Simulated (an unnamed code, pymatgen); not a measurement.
# An unknown phase: cell and symmetry from its lines

A single-phase powder gives the lines below with neutrons of λ = 2.0775 Å. Its formula is LaBeSi3.

Simulated with pymatgen: kinematic powder neutron diffraction, constant wavelength, bound coherent scattering lengths of natural elements, Lorentz factor 1/(sin² θ cos θ), nuclear scattering alone; isotropic B of 0.25 Å² (La), 0.5 Å² (Si) and 0.63 Å² (Be). Listed are lines of intensity 0.5 or more between 0° and 130°.

2θ in degrees (relative intensity): 26.595 (3.5), 30.424 (7.5), 38.968 (33), 47.802 (78), 49.407 (100), 54.777 (2.5), 56.289 (100), 63.308 (2.7), 65.336 (3.8), 69.252 (24), 76.854 (31), 78.131 (98), 82.428 (5.8), 83.684 (56), 87.265 (0.8), 89.759 (1.6), 91.587 (1.2), 96.459 (17), 100.066 (52), 102.566 (48), 102.609 (57), 103.846 (38), 108.254 (4.8), 113.409 (2.8), 114.043 (1.1), 118.209 (2.2), 122.393 (29)

Find the lattice, the cell and the symmetry.

The lines index on tetragonal axes, where 1/d² = (h² + k²)/a² + l²/c². Least squares over the listed lines gives 1/a² = 0.051552 and 1/c² = 0.012258 Å⁻².

```
 2θ (°)  1/d² obs  hkl  1/d² calc
 26.595   0.04903  002    0.04903
 30.424   0.06381  101    0.06381
 38.968   0.10311  110    0.10310
 47.802   0.15213  112    0.15213
 49.407   0.16187  103    0.16187
 54.777   0.19613  004    0.19613
 56.289   0.20621  200    0.20621
 63.308   0.25524  202    0.25524
 65.336   0.27002  211    0.27002
 69.252   0.29923  114    0.29923
 76.854   0.35800  105    0.35800
 78.131   0.36808  213    0.36808
 82.428   0.40233  204    0.40233
 83.684   0.41241  220    0.41241
 87.265   0.44128  006    0.44128
 89.759   0.46144  222    0.46145
 91.587   0.47622  301    0.47622
 96.459   0.51552  310    0.51552
100.066   0.54438  116    0.54439
102.566   0.56421  215    0.56421
102.609   0.56455  312    0.56455
103.846   0.57429  303    0.57429
108.254   0.60854  224    0.60854
113.409   0.64749  206    0.64749
114.043   0.65219  107    0.65219
118.209   0.68243  321    0.68243
122.393   0.71164  314    0.71164
```

Cell: a = 4.4043 Å, c = 9.0322 Å; volume 175.2 Å³.

All indices obey h+k+l=2n, so the lattice is body-centred (I). The space group sets no further condition on zones or rows. Absences alone leave I4, I-4, I4/m, I422, I4mm, I-4m2, I-42m and I4/mmm; intensities must choose among them.

In the model, 2 formula units of LaBeSi3 fill the cell, 17.5 Å³ a site, density 4.40 g/cm³.

The structure behind the pattern is LaBeSi3 in I4mm (no. 107):

| site | atom | x | y | z |
| --- | --- | --- | --- | --- |
| 2a | La | 0 | 0 | 0.0200 |
| 4b | Si | 0 | 1/2 | 0.2702 |
| 2a | Si | 0 | 0 | 0.3966 |
| 2a | Be | 1/2 | 1/2 | 0.1614 |

The structure is made up (other elements in a known structure type) and was relaxed with DFT (r2SCAN) in that symmetry; it need not be stable.

Run times and hardware (LaBeSi3), all on 4 threads of Arm Neoverse V2, shared host:

| program | run | level | atoms | k-mesh | cutoff | wall time |
| --- | --- | --- | --- | --- | --- | --- |
| pymatgen | neutron powder pattern | – | – | – | – | 1.1 s |
| unnamed code | cell relaxation | r2SCAN | 5 | 9×9×9 | 500 eV | 43 s |

[Logs are printed without paths, hosts, clocks, repeated set-up lines and the standing remarks that a program may print on its own settings, such as how far it seeks lower states.]

[A formula made up here can match a known compound.]
